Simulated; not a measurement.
**1 ML Co on Nb(110), 3 substrate layers: parallel and opposed starts**

Does 1 ML Co on Nb(110), 3 substrate layers prefer parallel or opposed moments?

Calculated with an electronic-structure code; PBE; plane-wave spin-polarised DFT, collinear, PAW, self-consistent single point; PAW set soft_1.

This is a report of a sequence of runs, with most program output left out.

### 1. The structure

The cell holds 4 atoms: 3 Nb and 1 Co. Its edges and angles: a = 2.882 Å, b = 2.882 Å, c = 20.821 Å, α = 90.0°, β = 90.0°, γ = 109.5°. pseudomorphic film on a typed substrate lattice, hard-sphere layer spacings, unrelaxed, 14 A of vacuum. Vacuum lies along c.

### 2. Order 1, typed as ferro +

The first start has every moment pointing the same way.

File input.yaml:

```yaml
crystal:
  lattice:
    - [1.66395, -2.353181, 0.0]
    - [1.66395, 2.353181, 0.0]
    - [0.0, 0.0, 20.821279]
  atoms:
    - { symbol: Nb, position: [0.0, 0.0, 0.336195] }
    - { symbol: Nb, position: [0.5, 0.5, 0.449213] }
    - { symbol: Nb, position: [0.0, 0.0, 0.562231] }
    - { symbol: Co, position: [0.5, 0.5, 0.663805], spin: 2.0 }
magnetization:
  spin_polarized: true
kpoints:
  mp_grid: { grid: [16, 16, 1] }
hamiltonian:
  xc: pbe
  pseudopotentials: { kind: paw, paw: { folder: soft_1 } }
scf:
  occupations: { method: fermi_dirac, width: 0.15 }
  lower_state_search: "off"
checkpoint:
  write: ground.run
  compress: false
  write_wavefunctions: false
  write_every: 100000
output:
  write_density: true
  write_potential: true
  elf: true
  volumetric_format: npy
```

On the command line:

```sh
$ dft run input.yaml --threads 4 --pin off --max-ram 8192MiB --backend cpu --events-out ev --progress --plain --runs-dir out
```

It took 27 s on 4 threads of AMD EPYC 9R14 (Zen 4), shared host; peak memory 1.1 GiB.

Site moment by atom:

| atom | site moment (μB) |
| --- | --- |
| Nb1 | -0.01 |
| Nb2 | -0.01 |
| Nb3 | -0.05 |
| Co4 | 1.69 |

The run ends ferromagnetic, with moments up to 1.69 μB.

Spin density in the ca plane at fractional y = 0.500, with atoms of Nb and Co within 0.2 Å of it.

Values in e/Å³, 5 rows by 16 columns, each cell a mean:
```
0.0 0.0 0.0 0.0 0.0 0.0 0.0 0.0 0.0 0.0 0.0 0.0 0.0 0.0 0.0 0.0
0.0 0.0 0.0 0.0 0.0 0.0 0.0 0.0 0.2 0.7 0.0 0.0 0.0 0.0 0.0 0.0
0.0 0.0 0.0 0.0 0.0 0.0 0.0 0.0 0.5 2.3 0.0 0.0 0.0 0.0 0.0 0.0
0.0 0.0 0.0 0.0 0.0 0.0 0.0 0.0 0.1 0.2 0.0 0.0 0.0 0.0 0.0 0.0
0.0 0.0 0.0 0.0 0.0 0.0 0.0 0.0 0.0 0.0 0.0 0.0 0.0 0.0 0.0 0.0
```
Columns run along c (16.0 Å, from fractional 0.23 to 1.00 of the cell), rows up along a (2.9 Å). Atoms in or near the plane, at fractional coordinates: Nb at (0.45, 0.50), Co at (0.66, 0.50).

Valence density in the ca plane at fractional y = 0.500, with atoms of Nb and Co within 0.2 Å of it. It is the smooth field of the valence electrons, not physical close to the nuclei.

Ten steps, logarithmic in the rise over the least value, from '0' (0 e/Å³) to '9' (36 e/Å³), each cell a mean:
```
00000111111111111111100011000000000000000000
00000111111233211111111123210000000000000000
00000011112455421111011367520000000000000000
00000000112555531100011489730000000000000000
00000000112455421110011379720000000000000000
00000011111344311111111245310000000000000000
00000111111122111111100111100000000000000000
00000111101111111111100000000000000000000000
```
Columns run along c (16.0 Å, from fractional 0.23 to 1.00 of the cell), rows up along a (2.9 Å). Atoms in or near the plane, at fractional coordinates: Nb at (0.45, 0.50), Co at (0.66, 0.50).

ELF in the ca plane at fractional y = 0.500, with atoms of Nb and Co within 0.2 Å of it. It is the smooth field of the valence electrons, not physical close to the nuclei.

Values, 5 rows by 16 columns, each cell a mean:
```
0.31 0.34 0.30 0.36 0.29 0.31 0.38 0.28 0.29 0.21 0.16 0.04 0.00 0.00 0.00 0.00
0.41 0.43 0.33 0.30 0.65 0.43 0.39 0.33 0.27 0.36 0.10 0.03 0.00 0.00 0.00 0.00
0.45 0.49 0.39 0.35 0.51 0.51 0.41 0.36 0.31 0.54 0.09 0.03 0.00 0.00 0.00 0.00
0.37 0.39 0.31 0.29 0.58 0.35 0.38 0.30 0.26 0.26 0.11 0.03 0.00 0.00 0.00 0.00
0.29 0.33 0.29 0.40 0.25 0.35 0.38 0.27 0.32 0.25 0.19 0.05 0.00 0.00 0.00 0.00
```
Columns run along c (16.0 Å, from fractional 0.23 to 1.00 of the cell), rows up along a (2.9 Å). Atoms in or near the plane, at fractional coordinates: Nb at (0.45, 0.50), Co at (0.66, 0.50).

### 3. Start 2: antiferro q=(1/2,1/2,0) +−

Wavevectors q are in fractions of the reciprocal vectors of the first cell as typed.

Now an order with opposed moments, at the same cutoff and smearing.

The cell is doubled to 8 atoms to hold this order.

input.yaml, the sections that differ from step 2:

```yaml
crystal:
  lattice:
    - [3.3279, -4.706362, 0.0]
    - [3.3279, 0.0, 0.0]
    - [0.0, 0.0, 20.821279]
  atoms:
    - { symbol: Nb, position: [0.0, 0.0, 0.336195] }
    - { symbol: Nb, position: [0.5, 0.0, 0.336195] }
    - { symbol: Nb, position: [0.0, 0.5, 0.449213] }
    - { symbol: Nb, position: [0.5, 0.5, 0.449213] }
    - { symbol: Nb, position: [0.0, 0.0, 0.562231] }
    - { symbol: Nb, position: [0.5, 0.0, 0.562231] }
    - { symbol: Co, position: [0.0, 0.5, 0.663805], spin: 2.0 }
    - { symbol: Co, position: [0.5, 0.5, 0.663805], spin: -2.0 }
kpoints:
  mp_grid: { grid: [8, 16, 1] }
# magnetization, hamiltonian, scf, checkpoint: as in step 2
# output: removed
```

Wall time 18 s (4 threads); peak memory 1.5 GiB; 71 s of CPU time.

Site moment by atom:

| atom | site moment (μB) |
| --- | --- |
| Nb1 | 0.02 |
| Nb2 | -0.02 |
| Nb3 | 0.00 |
| Nb4 | 0.00 |
| Nb5 | -0.12 |
| Nb6 | 0.12 |
| Co7 | 1.56 |
| Co8 | -1.56 |

The run ends antiferromagnetic, with moments up to 1.56 μB, 22.8 meV an atom above the first run in free energy.

### 4. Order 3, typed as antiferro q=(0,1/2,0) +−

A self-consistent run from these starting moments shows which magnetic state they lead to.

The cell is doubled to 8 atoms to hold this order.

This run holds the same structure in another cell (a 5.764 → 2.882 Å, b 3.328 → 5.764 Å, γ 54.7 → 109.5°).

input.yaml, the sections that differ from step 3:

```yaml
crystal:
  lattice:
    - [1.66395, -2.353181, 0.0]
    - [3.3279, 4.706362, 0.0]
    - [0.0, 0.0, 20.821279]
  atoms:
    - { symbol: Nb, position: [0.0, 0.0, 0.336195] }
    - { symbol: Nb, position: [0.0, 0.5, 0.336195] }
    - { symbol: Nb, position: [0.5, 0.25, 0.449213] }
    - { symbol: Nb, position: [0.5, 0.75, 0.449213] }
    - { symbol: Nb, position: [0.0, 0.0, 0.562231] }
    - { symbol: Nb, position: [0.0, 0.5, 0.562231] }
    - { symbol: Co, position: [0.5, 0.25, 0.663805], spin: 2.0 }
    - { symbol: Co, position: [0.5, 0.75, 0.663805], spin: -2.0 }
kpoints:
  mp_grid: { grid: [16, 8, 1] }
# magnetization, hamiltonian, scf, checkpoint: as in step 3
```

It took 28 s on 4 threads; peak memory 1.9 GiB.

Site moment by atom:

| atom | site moment (μB) |
| --- | --- |
| Nb1 | 0.00 |
| Nb2 | 0.00 |
| Nb3 | 0.00 |
| Nb4 | 0.00 |
| Nb5 | 0.00 |
| Nb6 | 0.00 |
| Co7 | 1.63 |
| Co8 | -1.63 |

The run ends antiferromagnetic, with moments up to 1.63 μB, 16.2 meV an atom above the first run in free energy.

### 5. Ranking

Lowest of the starts tried; no proof of the ground state. Ranking, by row:

| typed order | final state | order kept | energy over the lowest (meV an atom) | energy (meV a magnetic atom) | largest moment (μB) | net moment (μB a cell) | atoms |
| --- | --- | --- | --- | --- | --- | --- | --- |
| ferro + | ferromagnetic | yes | 0 | 0 | 1.688 | 1.487 | 4 |
| antiferro q=(0,1/2,0) +- | antiferromagnetic | yes | 16.19 | 64.75 | 1.628 | 0 | 8 |
| antiferro q=(1/2,1/2,0) +- | antiferromagnetic | yes | 22.83 | 91.31 | 1.556 | 0 | 8 |

### 6. Do the couplings give these energies?

Couplings from a run on the lowest state (constrained moments), for some of the shells:

| pair | distance (Å) | mean J (meV) | range within the shell (meV) |
| --- | --- | --- | --- |
| Co–Co | 2.88 | 11.8 | 0 |
| Co–Co | 3.33 | 0.179 | 0 |
| Co–Co | 4.71 | 2.47 | 0 |
| Co–Co | 5.52 | 0.999 | 0 |
| Co–Co | 5.76 | 0.577 | 0 |
| Co–Co | 6.66 | -0.0855 | 0 |
| Co–Co | 7.25 | 0.247 | 0 |
| Co–Co | 8.15 | 0.144 | 0 |

With E = −Σ J e·e over ordered pairs, summed pair by pair out to 9.41 Å, the orders cost (meV a magnetic atom):

| typed order | self-consistent | from the couplings |
| --- | --- | --- |
| ferro + | 0.0 | 0.0 |
| antiferro q=(0,1/2,0) +- | 64.8 | 63.6 |
| antiferro q=(1/2,1/2,0) +- | 91.3 | 103.7 |

### 7. Summary of results

* lowest state found: ferromagnetic (typed ferro +)
* largest site moment in that state: 1.69 μB
* net moment a cell in that state: 1.49 μB
* next state: antiferromagnetic, 64.8 meV a magnetic atom higher

In words: Of the runs that finished, the ferromagnetic state from the start «ferro +» lies lowest, with moments up to 1.69 μB, 65 meV a magnetic atom below the next, an antiferromagnetic state. The couplings rank the orders as the self-consistent runs do; the largest miss is 12.4 meV, on an order at 91.3 meV. These are free energies at a smearing of 0.15 eV.

**Limits.** Only free energies at a smearing of 0.15 eV are compared; with states at the Fermi level the differences shift at zero width. Only the starts of this study were tried, which is no proof of the ground state: further patterns and wavevectors are not in the ranking. The program's own search for lower states was off in the run that this rests on.

[Logs and program files are shortened in this print: banners, set-up blocks, solver, clock and traceback lines can be left out without a mark of their own.]

[Logs are printed without paths, hosts, clocks, repeated set-up lines and the standing remarks that a program may print on its own settings, such as how far it seeks lower states.]

[Hosts, paths, dates, database ids (printed as entryN), source tags and the programs' standing remarks are cut or masked in the printed files.]

[Where a cell is said to come from a database of computed structures, the database is the Materials Project.]
